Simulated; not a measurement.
## 2H-WS2 bilayer, AA: dipole of the cell against applied field, fitted and tested on a withheld row

System: 2H-WS2 bilayer, AA, 4 S and 2 W in the cell. Cell as run: a = 3.171, b = 3.171, c = 27.982 Å, angles 90.0, 90.0, 120.0°, 6 atoms. From the study “2H-WS2 bilayer (AA) in a perpendicular field”.

Method: plane-wave DFT, r2SCAN-D4, built-in PAW; response to a field along the normal, atoms held. Semilocal functionals give gaps that are too small, and excitons are not included. Spin-orbit coupling is left out, which matters for the bands of elements this heavy.

Results; the value marked ? is withheld:

```
applied field (V/Å)  dipole of the cell (e·Å)
              -0.25                         ?
              -0.03                   -0.0146
                  0                    0.0000
               0.03                    0.0146
               0.15                    0.0732
               0.25                    0.1220
```

Choose a law, fit it, and give the withheld dipole of the cell (applied field = -0.25 V/Å).

**Law.** In a weak field the induced dipole is proportional to the field, so the points should lie on a straight line whose intercept is the permanent dipole. In symbols, p = c0 + c1 F, with dipole of the cell in e·Å.

**Fit.** Least squares on 5 rows: the means are 0.08 for F and 0.03904 for the value; the sums about the means are Sxx = 0.0548 and Sxy = 0.02674. So c1 = Sxy/Sxx = 0.487956 and c0 = 0.03904 − c1 × 0.08 = 3.5036e-6.

```
applied field (V/Å)  computed       fit  computed − fit
              -0.03   -0.0146  -0.01464         0.00004
                  0    0.0000   0.00000         0.00000
               0.03    0.0146   0.01464        -0.00004
               0.15    0.0732   0.07320         0.00000
               0.25    0.1220   0.12199         0.00001
```

The slope, 0.488 e Å²/V, is the response of the cell; times 14.40 eV Å it is a polarisability volume α of 7.03 Å³. Over the cell's area of 8.711 Å², 4πα/A = 10.1 Å, which in a slab model is d (1 − 1/ε).

**Prediction.** At applied field = -0.25 V/Å the law predicts -0.12199 e·Å. The computed value is -0.1220 e·Å, within one unit of its last digit of the prediction. The row lies beyond the fitted rows, so this is an extrapolation. The miss is of the size of the rounding of the printed values.

Wall times in the study that this comes from, which may hold more runs than are used here (r2SCAN-D4, WS2, 6 atoms, k-mesh 18×18×1, cutoff 500 eV), all on 4 threads of Arm Neoverse V2, shared host:

| run | runs | wall time |
| --- | --- | --- |
| SCF, bands and DOS | 2 | 37 to 42 s each |
| SCF and bands | 4 | 30 to 33 s each |

[Logs are printed without paths, hosts, clocks, repeated set-up lines and the standing remarks that a program may print on its own settings, such as how far it seeks lower states.]

[Hosts, paths, dates, database ids (printed as entryN), source tags and the programs' standing remarks are cut or masked in the printed files.]

[Maps of the electrostatic potential energy from the program leave out the sawtooth potential of an applied field or a dipole correction, so their vacuum need not be flat; planar profiles and work functions include it.]
